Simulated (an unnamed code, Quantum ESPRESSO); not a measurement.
**Equation of state of zinc blende AlP**

How stiff is zinc blende AlP under hydrostatic load? Each row relaxes cell and atoms at a set pressure. The phase is followed to these pressures whether or not it stays the stable one.

Calculated with Quantum ESPRESSO 7.5, PBEsol, GBRV 1.5 ultrasoft potentials, cutoff 680 eV, Fermi–Dirac smearing 0.02 eV, k-mesh 9×9×9, no spin polarisation, no spin-orbit coupling.

Reference cell, relaxed at zero pressure with PBEsol (F-43m): a = 3.8662 Å, b = 3.8662 Å, c = 3.8662 Å, α = 60.00°, β = 60.00°, γ = 60.00°.

```csv
atom,x,y,z
P,0.7500,0.7500,0.7500
Al,0.0000,0.0000,0.0000
```

```csv
V (Å³/atom),V/V0,P (GPa),E − E0 (meV/atom)
21.5056,1.0525,−4.000,14.0
19.4030,0.9496,4.992,15.4
17.9052,0.8763,15.001,105.9
17.3270,0.8480,20.000,168.9
16.3780,0.8016,29.998,315.7
```

V0 = 20.4321 Å³ an atom, where the residual pressure P0 is 0.000 GPa. **Question.** Fit the Birch–Murnaghan law and give the pressure and the energy at V = 18.5832 Å³ an atom, a row left out above.

With the Eulerian strain f = ½[(V0/V)^(2/3) − 1] and F = (P − P0)/[3f(1 + 2f)^(5/2)], the third-order law is the line F = B0 + (3/2) B0 (B′ − 4) f.

| f | F (GPa) |
| --- | --- |
| 0.07944 | 87.07 |
| 0.05808 | 87.21 |
| 0.04600 | 87.23 |
| 0.01753 | 87.11 |
| −0.01678 | 86.54 |

A straight line through the 5 rows: the means are 0.03685 for f and 87.032 for F, Σ(Δx)² = 0.005598 and ΣΔxΔy = 0.03209, so the slope is 0.03209/0.005598 = 5.7323 and the intercept 87.032 − (5.7323)(0.03685) = 86.821.

Hence B0 = 86.8 GPa and B′ = 4 + (5.7)/(1.5 × 86.8) = 4.04. For the withheld volume f = 0.03264, F = 87.01 GPa and P = 9.98 GPa. The run itself gives 10.00 GPa, so the estimate misses by 0.02 GPa; the fitted rows themselves lie up to 0.07 GPa off the law.

Integrating the same law gives E − E0 = (9/2) B0 V0 f²[1 + (B′ − 4) f] + P0(V0 − V), with 1 GPa Å³ = 6.2415 meV: 53.1 meV an atom. The run itself gives 53.3 meV, so the estimate misses by 0.2 meV; the fitted rows themselves lie up to 0.4 meV off the law.

The same fit over all rows at other levels or in other programs gives B0 = 87 GPa with PBEsol (unnamed code).

Wall times in the study that this comes from, which may hold more runs than are used here (PBEsol, AlP, 2 atoms, k-mesh 9×9×9), on shared hosts:

| program | run | cutoff | hardware | runs | wall time |
| --- | --- | --- | --- | --- | --- |
| unnamed code | cell relaxation | 600 eV | 4 threads of Arm Neoverse V1 | 1 | 2.9 s |
| unnamed code | cell relaxation and bands | 600 eV | 4 threads of Arm Neoverse V1 | 7 | 3.7 to 5.3 s each |

[Logs are printed without paths, hosts, clocks, repeated set-up lines and the standing remarks that a program may print on its own settings, such as how far it seeks lower states.]
